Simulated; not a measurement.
# A ladder of settings on glassy Na2MgSi3O8 (182 atoms), part 2 of 2

Aim: see how far forces, energy, pressure and gap of glassy Na2MgSi3O8 (182 atoms) move when the settings change, and what each change costs. A setting counts as converged where the r.m.s. difference of forces stays under 1 % of the r.m.s. force.

Kohn-Sham DFT, PBE, PAW (set soft_2), plane waves.

The cell: 13 Mg, 26 Na, 104 O and 39 Si. The quench rate of 20 K/ps is orders of magnitude faster than experiment. The starting topology of bonds comes from the classical model. Sampling is at Γ alone, for a cell whose shortest periodic width is 13 Å.

So far. Step 4 (Cutoff 350 eV): Forces differ from the reference by 7.2 meV/Å r.m.s., 0.55 % of their size, within a tolerance of 1 %; the energy by +49 meV/atom, the pressure by -0.065 GPa and the gap by -0.0067 eV. Step 5 (Functional r2SCAN (500 eV)): Forces differ from the reference by 140 meV/Å r.m.s., 11 % of their size; the pressure by -4.4 GPa and the gap by +0.50 eV. It took 40 s and 10 cycles; the reference's time can't be set against it, since the two runs asked for unlike analyses.

## (6) Functional PBEsol

PBEsol restores the gradient expansion of exchange for slowly varying densities and usually gives shorter bonds in solids than PBE.

This step: Kohn-Sham DFT, PBEsol, PAW (set soft_2), plane waves.

input.yaml reads:

```yaml
crystal:
  lattice:
    - [13.3247, 0.0, 0.0]
    - [0.0, 13.3247, 0.0]
    - [0.0, 0.0, 13.3247]
  atoms:
    [... the 182 atom lines of step 2 ...]
kpoints:
  mp_grid: { grid: [1, 1, 1] }
hamiltonian:
  xc: pbesol
scf:
  occupations: { method: gaussian, width: 0.025 }
output:
  forces: true
  stress: true
  populations: intrinsic
  dos:
    method: { smearing: { sigma: 0.1 } }
    de: 0.1
    projected: { site_lists: { Mg: [Mg], Na: [Na], O: [O], Si: [Si] } }
  eigenvalues: true
```

Launch:

```sh
$ dft run input.yaml --threads 8 --pin off --max-ram 15872MiB --backend cpu --events-out ev --progress --plain --runs-dir out
```

Numbers of over 12 decimals in the logs are rounded to 6 here.

Log:

```text
[...]
Crystal: 182 atoms, lattice volume = 2365.769 Å³
Basis set: ecut = 420 eV, 46297 PW (Γ), exchange–correlation on 180×180×180 points (8 copies of the dense FFT grid, shifted against one another)
Bands: 754, of which v1, the nominal top of the filled ones, is band 572 counted from 1 (571 counted from 0)
Symmetry: 1 space group operations
[...]
k-points: 1
[...]
SCF iter   1: F=—  HF=-145979.007082 eV  |F-HF|=—  |Δ(HF+E_count)|=         —  Δρ=1.13e-2  dr2=2.51e0  ethr=1.77e-3  ⟨swp⟩=5.0  Hψ=2886  notcnv=0  defer=164
[...]
SCF iter  10: F=—  HF=-145978.263776 eV  |F-HF|=—  |Δ(HF+E_count)|=   1.65e-6  Δρ=2.36e-6  dr2=1.63e-7  ethr=1.25e-10  ⟨swp⟩=2.0  Hψ=1066  notcnv=0  defer=178
SCF iter  11: F=-145978.263776 eV  HF=-145978.263776 eV  |F-HF|=3.31e-8  |Δ(HF+E_count)|=   2.51e-7  Δρ=1.38e-6  dr2=4.54e-8  ethr=8.74e-12  ⟨swp⟩=16.0  Hψ=4644  notcnv=0
SCF 1 converged in 11 iterations: F = -145978.263776 eV  dr2 = 4.54e-8
[...]
SCF converged after 11 iterations
Free energy (F): -145978.263776 eV
[...]
Internal energy: -145978.263776 eV  (E = F + TS)
E sigma→0 (E₀):  -145978.263776 eV
Fermi energy:    6.046985 eV
[...]
Σ components = -145978.263776   (vs F -145978.263776, Δ=0.00e0)
--- Forces (eV/Å), atoms counted from 1 ---
  atom   1  Mg     0.78961447    -0.21565560     0.79131146
  atom   2  Mg    -0.99719550     0.32878612    -0.29956218
  atom   3  Mg    -0.19221497     0.56426937    -0.85074147
  atom   4  Mg     0.96261973    -0.62757314     1.93079734
[...]
atom 182  Si    -2.05462633     2.38727728    -0.20348416
  max |Σ_I F_I| component: 1.13e-4 eV/Å
--- Stress (GPa, compression-positive) ---
        2.457470      -0.914799       0.116104
       -0.914800       1.834500       0.099783
        0.116104       0.099784       2.664548
  P = ⅓ Tr σ = 2.3188 GPa (23.188 kbar)
--- Band table (eV) ---
[...]
--- intrinsic populations: 182 sites ---
  site symbol       q [e]
     0     Mg      8.3938
     1     Mg      8.3731
     2     Mg      8.4185
[...]
181     Si      2.3314
  spilling = 0.000000 (of n_electrons = 1144.000000)
```

Wall time 21 s (8 threads of Intel Xeon 6975P-C (Granite Rapids), shared host); peak memory 4.4 GiB.

Forces differ from the reference by 57 meV/Å r.m.s., 4.4 % of their size; the pressure by -2.6 GPa and the gap by -0.015 eV.

## (7) Another setting: scf.mixing.preconditioner = "ldos"

Changed here: scf.mixing.preconditioner = "ldos".

This step: Kohn-Sham DFT, PBE, PAW (set soft_2), plane waves.

Changes to input.yaml since step 6:

```diff
@@ -10,5 +10,6 @@
 hamiltonian:
-  xc: pbesol
+  xc: pbe
 scf:
   occupations: { method: gaussian, width: 0.025 }
+  mixing: { preconditioner: ldos }
 output:
@@ -16,3 +17,3 @@
   stress: true
-  populations: intrinsic
+  populations: true
   dos:
```

Log:

```text
[...]
Crystal: 182 atoms, lattice volume = 2365.769 Å³
Basis set: ecut = 420 eV, 46297 PW (Γ), exchange–correlation on 180×180×180 points (8 copies of the dense FFT grid, shifted against one another)
Bands: 754, of which v1, the nominal top of the filled ones, is band 572 counted from 1 (571 counted from 0)
Symmetry: 1 space group operations
[...]
k-points: 1
[...]
SCF iter   1: F=—  HF=-147646.882387 eV  |F-HF|=—  |Δ(HF+E_count)|=         —  Δρ=2.27e-3  dr2=2.72e-1  ethr=1.77e-3  ⟨swp⟩=6.0  Hψ=3129  notcnv=0  defer=62
SCF iter   2: F=—  HF=-147647.085518 eV  |F-HF|=—  |Δ(HF+E_count)|=   2.03e-1  Δρ=5.14e-3  dr2=9.15e-1  ethr=2.38e-5  ⟨swp⟩=3.0  Hψ=1409  notcnv=0  defer=178
[...]
SCF iter   9: F=—  HF=-147646.814247 eV  |F-HF|=—  |Δ(HF+E_count)|=   7.27e-7  Δρ=3.33e-6  dr2=1.73e-7  ethr=8.74e-12  ⟨swp⟩=14.0  Hψ=4480  notcnv=0
SCF iter  10: F=-147646.814247 eV  HF=-147646.814247 eV  |F-HF|=1.11e-8  |Δ(HF+E_count)|=   1.25e-7  Δρ=1.16e-6  dr2=1.71e-8  ethr=8.74e-12  ⟨swp⟩=5.0  Hψ=2494  notcnv=0
SCF 1 converged in 10 iterations: F = -147646.814247 eV  dr2 = 1.71e-8
[...]
SCF converged after 10 iterations
Free energy (F): -147646.814247 eV
[...]
Internal energy: -147646.814247 eV  (E = F + TS)
E sigma→0 (E₀):  -147646.814247 eV
Fermi energy:    6.195976 eV
[...]
Σ components = -147646.814247   (vs F -147646.814247, Δ=0.00e0)
--- Forces (eV/Å), atoms counted from 1 ---
  atom   1  Mg     0.79453010    -0.24029516     0.75415344
  atom   2  Mg    -1.00376054     0.33645108    -0.30606016
  atom   3  Mg    -0.20040901     0.53820518    -0.84816373
  atom   4  Mg     0.96572065    -0.60815365     1.94951697
[...]
atom 182  Si    -2.05633361     2.35905165    -0.22392426
  max |Σ_I F_I| component: 1.75e-4 eV/Å
--- Stress (GPa, compression-positive) ---
        5.066640      -0.933888       0.094396
       -0.933889       4.481029       0.078785
        0.094396       0.078785       5.273999
  P = ⅓ Tr σ = 4.9406 GPa (49.406 kbar)
--- Band table (eV) ---
[...]
--- Löwdin populations: 182 sites ---
  site symbol       q [e]
     0     Mg      8.3846
     1     Mg      8.3644
     2     Mg      8.4069
[...]
181     Si      2.2881
  spilling = 0.009937 (of n_electrons = 1144.000000)
```

Elapsed: 22 s, on 8 threads; peak memory 4.4 GiB.

Forces differ from the reference by 0.011 meV/Å r.m.s., 9.0e-4 % of their size, well within a tolerance of 1 %.

## (8) What each setting buys

Differences are against the plane-wave reference (Kohn-Sham DFT, PBE, PAW (set soft_2), plane waves), whose r.m.s. force component is 1.31 eV/Å. Energies are set beside the reference only for runs with its functional, potentials and electron count. The program adds a Pulay correction for the finite basis to its stress, so pressure follows the cutoff otherwise than in a code without one. Times are for 8 threads of Intel Xeon 6975P-C (Granite Rapids), shared host. The reference's time includes ELF and grids, which some other runs skip.

```csv
run,"Δ force, r.m.s. (meV/Å)",share of r.m.s. force (%),Δ energy (meV/atom),Δ pressure (GPa),Δ gap (eV),cycles,time,host memory (GiB)
reference,-,-,-,-,-,10,23 s,4.4
dispersion D4 ‡,12.0,0.918,-,-1.75,0,10,22 s,4.4
cutoff 350 eV,7.21,0.552,49.0,-0.0651,-0.0067,10,18 s,3.6
functional r2SCAN (500 eV),140,10.7,-,-4.42,0.500,10,40 s,8.1
functional PBEsol,57.3,4.39,-,-2.62,-0.0154,11,21 s,4.4
scf.mixing.preconditioner = "ldos",0.011,9.0e-4,0,0,0,10,22 s,4.4
```

‡ The program warns that the dispersion model switches parameters near this geometry, so part of these differences may be an artefact.

## (9) The reference in detail

The comparisons rest on this run, so its electronic structure is set out here.

Length of the force by element:

```csv
element,coordination,atoms,mean length of the force (eV/Å),spread,least,most
Mg,all,13,1.40,0.637,0.320,2.29
Na,all,26,0.706,0.301,0.180,1.61
O,all,104,2.11,1.07,0.435,6.59
Si,all,39,2.49,1.23,0.196,5.23
```

Löwdin charges by element (they lack the spilled electrons, 0.062 e an atom on average):

```csv
element,coordination,atoms,mean charge (e),spread,least,most
Mg,all,13,1.61,0.0197,1.59,1.65
Na,all,26,0.788,0.0178,0.744,0.818
O,all,104,-0.921,0.113,-1.33,-0.774
Si,all,39,1.68,0.0524,1.56,1.77
```

States in the cell by windows of 1 eV, zero at the Fermi level; the larger projections on atomic orbitals stand beside the total:

```csv
from (eV),to (eV),total,O p,Si p
-14,-13,0.0,0.0,0.0
-13,-12,7.7,5.1,0.4
-12,-11,15.1,10.2,1.1
-11,-10,19.0,13.3,1.9
-10,-9,29.3,21.7,4.5
-9,-8,34.5,26.3,6.1
-8,-7,38.7,30.6,4.0
-7,-6,86.4,72.2,6.7
-6,-5,107.2,95.1,5.2
-5,-4,103.0,95.2,3.0
-4,-3,110.8,104.8,2.1
-3,-2,58.4,55.8,0.8
-2,-1,11.7,11.2,0.2
-1,0,2.2,2.1,0.0
0,1,1.5,0.1,0.0
1,2,4.8,0.5,0.2
2,3,14.2,1.5,0.8
3,4,24.7,2.5,3.1
4,5,38.7,3.5,9.7
```

Between -26 and -14 eV lie 364 more states.

The stored curve holds about 988 of the 1144 electrons; the rest, give or take the few that broadening carries across the Fermi level, lie in deeper levels below its range.

The levels nearest the highest filled one (over half full), pooled over k-points and spins:

```csv
level less the highest filled one (eV),occupation
-1.02,2
-0.926,2
-0.838,2
-0.612,2
-0.257,2
0,2
1.78,0
2.54,0
2.61,0
2.96,0
3.26,0
3.30,0
```

Electrostatic potential energy in the ac plane at fractional y = 0.275, with atoms of Mg and Na and O and Si within 0.2 Å of it. With pseudopotentials it is smooth inside the atoms' cores, unlike the true potential.

Values in eV, 13 rows by 16 columns, each cell a mean:
```
  8   8   4 -23 -30 -14 -15   4   1 -14 -11  -1 -16 -26   1   4
  7   5  -8 -26   4   7   7   5   7  -3 -12 -39 -20   3   9   9
-12   7   7   6   0   3   6  -2   8   9   5  -5   1   8  10   1
-24   1   9   7  -1   3  -1 -30  -1   7   8   8   7   8  10  -2
-38 -25   1   9   7   7   7 -18 -36  -2   8   7   4   6   7  -3
 -4   1   9   8   5   7   6  -8 -12   4   9   8   6   6  -3 -11
  9   8   8   6   1   3   7   6   8   8   8   9  -2 -13   4   8
  7   1  -8   3   7   6  -2 -12   5   7   5   7  -3 -13   7   8
  4 -11 -36  -2   3   8   0  -9   6   9   7   7   9   7 -10 -12
  4  -6   4   8   6   7   6   8  10  10   7   3   8   7 -13 -14
  5  -6   9  10   7 -18  -8   8  10   9   5 -27  -3   9   8   8
 -1   1   6   7   5  -3   1   5   1   6   9   8   9   9   8   4
-19   7   6 -12 -25  -2   3  -1 -31  -4   9  10   9   5  -3 -15
```
Columns run along a (13.3 Å; values clipped at the 3rd and 97th percentile), rows up along c (13.3 Å). Atoms in or near the plane, at fractional coordinates: Mg at (0.14, 0.35), Na at (0.93, 0.30), O at (0.01, 0.76), O at (0.82, 0.45), O at (0.81, 0.95), O at (0.46, 0.74), O at (0.62, 0.92), O at (0.19, 0.89), Si at (0.26, 0.99), Si at (0.04, 0.65).

ELF in the ac plane at fractional y = 0.275, with atoms of Mg and Na and O and Si within 0.2 Å of it. It is the smooth field of the valence electrons, not physical close to the nuclei.

Values, 13 rows by 16 columns, each cell a mean:
```
0.26 0.10 0.45 0.56 0.30 0.74 0.78 0.33 0.22 0.69 0.72 0.31 0.75 0.73 0.41 0.23
0.14 0.14 0.73 0.70 0.43 0.23 0.32 0.09 0.23 0.68 0.65 0.22 0.41 0.52 0.15 0.08
0.73 0.35 0.22 0.33 0.21 0.09 0.41 0.65 0.34 0.08 0.16 0.55 0.43 0.06 0.18 0.70
0.70 0.38 0.29 0.17 0.24 0.13 0.69 0.70 0.58 0.07 0.04 0.22 0.19 0.02 0.16 0.63
0.24 0.37 0.75 0.62 0.11 0.04 0.25 0.39 0.18 0.17 0.05 0.01 0.02 0.07 0.48 0.48
0.29 0.20 0.35 0.30 0.05 0.12 0.66 0.71 0.28 0.16 0.03 0.02 0.12 0.18 0.67 0.77
0.05 0.03 0.02 0.02 0.19 0.09 0.47 0.54 0.21 0.02 0.01 0.24 0.71 0.66 0.33 0.24
0.02 0.04 0.13 0.05 0.13 0.08 0.22 0.38 0.06 0.08 0.04 0.13 0.73 0.71 0.32 0.03
0.05 0.18 0.34 0.27 0.72 0.53 0.19 0.36 0.20 0.59 0.22 0.03 0.13 0.16 0.32 0.34
0.47 0.71 0.30 0.22 0.60 0.36 0.04 0.01 0.22 0.47 0.26 0.44 0.38 0.06 0.39 0.34
0.52 0.74 0.34 0.03 0.05 0.45 0.33 0.03 0.05 0.04 0.43 0.74 0.73 0.13 0.02 0.05
0.51 0.27 0.31 0.46 0.14 0.23 0.14 0.10 0.14 0.03 0.11 0.45 0.28 0.05 0.10 0.46
0.75 0.32 0.28 0.44 0.20 0.51 0.55 0.14 0.32 0.15 0.19 0.04 0.33 0.38 0.29 0.75
```
Columns run along a (13.3 Å), rows up along c (13.3 Å). Atoms in or near the plane, at fractional coordinates: Mg at (0.14, 0.35), Na at (0.93, 0.30), O at (0.01, 0.76), O at (0.82, 0.45), O at (0.81, 0.95), O at (0.46, 0.74), O at (0.62, 0.92), O at (0.19, 0.89), Si at (0.26, 0.99), Si at (0.04, 0.65).

Mean Löwdin charges: Mg +1.61, Na +0.79, O -0.92, Si +1.68 e (they miss 0.99 % of the electrons, so they add up to more than the cell's charge).

## (10) Distances and neighbours

These statistics describe the geometry on which the runs were made.

Density 2.58 g/cm³, 13.00 Å³ an atom.

g(r), total and by pair (bins of 0.2 Å):

```csv
r (Å),total,O-O,O-Si,O-Na,O-Mg,Si-Si,Si-Na
1.50,1.35,0.00,5.50,0.00,0.00,0.00,0.00
1.70,2.05,0.00,8.33,0.00,0.00,0.00,0.00
1.90,0.25,0.00,0.00,0.00,3.11,0.00,0.00
2.10,0.48,0.00,0.00,0.77,4.30,0.00,0.00
2.30,0.46,0.00,0.00,2.07,1.48,0.00,0.00
2.50,1.14,2.25,0.00,2.31,0.24,0.00,0.00
2.70,1.51,3.54,0.03,1.33,0.09,0.00,0.37
2.90,0.76,0.86,0.13,1.19,0.50,0.58,1.10
3.10,0.98,0.87,0.29,0.69,0.51,4.22,2.30
3.30,0.98,0.93,0.48,0.74,0.51,1.87,2.54
3.50,0.93,0.67,1.11,0.71,0.63,0.10,2.87
3.70,1.00,0.82,1.36,0.99,0.86,0.27,1.08
3.90,1.06,0.72,1.58,0.80,1.48,0.72,1.53
4.10,1.16,0.75,2.12,0.93,1.07,0.89,0.61
4.30,1.06,0.70,1.51,1.16,1.44,0.94,0.40
4.50,1.09,1.04,0.94,1.33,1.97,1.16,0.50
4.70,0.96,1.09,0.73,1.29,1.01,1.23,0.50
4.90,0.98,1.19,0.74,1.14,0.95,0.78,0.93
5.10,1.02,1.41,0.73,0.99,0.61,1.41,0.71
5.30,0.95,1.22,0.67,0.91,0.60,1.36,0.76
5.50,0.91,0.96,0.83,0.81,0.90,1.07,1.07
5.70,0.95,1.01,0.96,0.84,0.79,0.95,1.00
5.90,0.99,0.89,1.03,0.82,0.86,0.85,1.60
6.10,0.97,0.75,1.12,0.92,1.10,0.67,1.23
6.30,0.93,0.89,1.04,0.92,0.96,0.68,1.08
6.50,1.06,0.85,1.16,1.25,1.13,1.00,1.12
```

The surroundings of O138, which bears the longest force, nearest first, numbered as they follow in the input and with coordinates relative to it.

```csv
atom,x,y,z,distance (Å),Löwdin charge (e),Fx,Fy,Fz (eV/Å)
O138,0.00,0.00,0.00,0.00,-0.81,0.62,0.68,6.53
Si165,0.09,-0.11,-1.49,1.50,1.70,0.03,-0.89,-3.40
Si171,-1.12,0.04,1.19,1.63,1.77,0.86,-1.30,-2.01
O64,-1.22,0.42,-2.08,2.44,-0.98,-2.91,1.51,-2.23
O143,0.39,-1.69,-1.81,2.51,-0.82,0.72,1.71,-2.07
O69,-1.55,1.57,1.27,2.55,-0.80,-1.02,1.20,0.75
O110,-2.20,-1.11,0.71,2.56,-0.79,-0.10,0.78,0.72
O79,1.29,0.89,-2.04,2.57,-0.80,2.00,-0.57,-0.47
O58,-0.41,-0.51,2.54,2.63,-0.82,-0.15,-0.10,1.51
O107,0.23,-2.98,0.45,3.02,-1.01,-0.38,0.96,1.60
```

## (11) What came out

- free energy per atom: -811.2462 eV/atom
- pressure: 4.941 GPa
- r.m.s. force component: 1.305 eV/Å
- gap (highest filled to lowest empty level): 1.777 eV
- wall time of the 6 DFT runs: 2.4 min

**Reading.** No finished run tests a higher cutoff or a denser k-mesh on its own, so convergence there is open. Of the numerical variants, scf.mixing.preconditioner = "ldos" (9.0e-4 %) and cutoff 350 eV (0.55 %) stay within 1 % of the reference. Dispersion D4 (0.92 %) is in doubt, since the dispersion model switches parameters near this geometry. Among the changes of functional, dispersion, potentials or spin set against this reference that can be judged, functional r2SCAN (500 eV) moves the forces most, by 140 meV/Å r.m.s. (11 %). Left aside here: dispersion D4 (12 meV/Å).

Between filled and empty levels lie 1.78 eV (at Γ alone); a semilocal functional tends to put such gaps too low. In a disordered cell it changes from sample to sample, and tail or defect levels can set it.

Caveats: The force components of 1.3 eV/Å r.m.s. hold both thermal displacement and the mismatch between the potential that made the cell and DFT. The pressure of 4.9 GPa is that of one thermal frame, in which the classical model's bond lengths enter as well as the volume, without the kinetic term.

[Logs are printed without paths, hosts, clocks, repeated set-up lines and the standing remarks that a program may print on its own settings, such as how far it seeks lower states.]

[Hosts, paths, dates, database ids (printed as entryN), source tags and the programs' standing remarks are cut or masked in the printed files.]
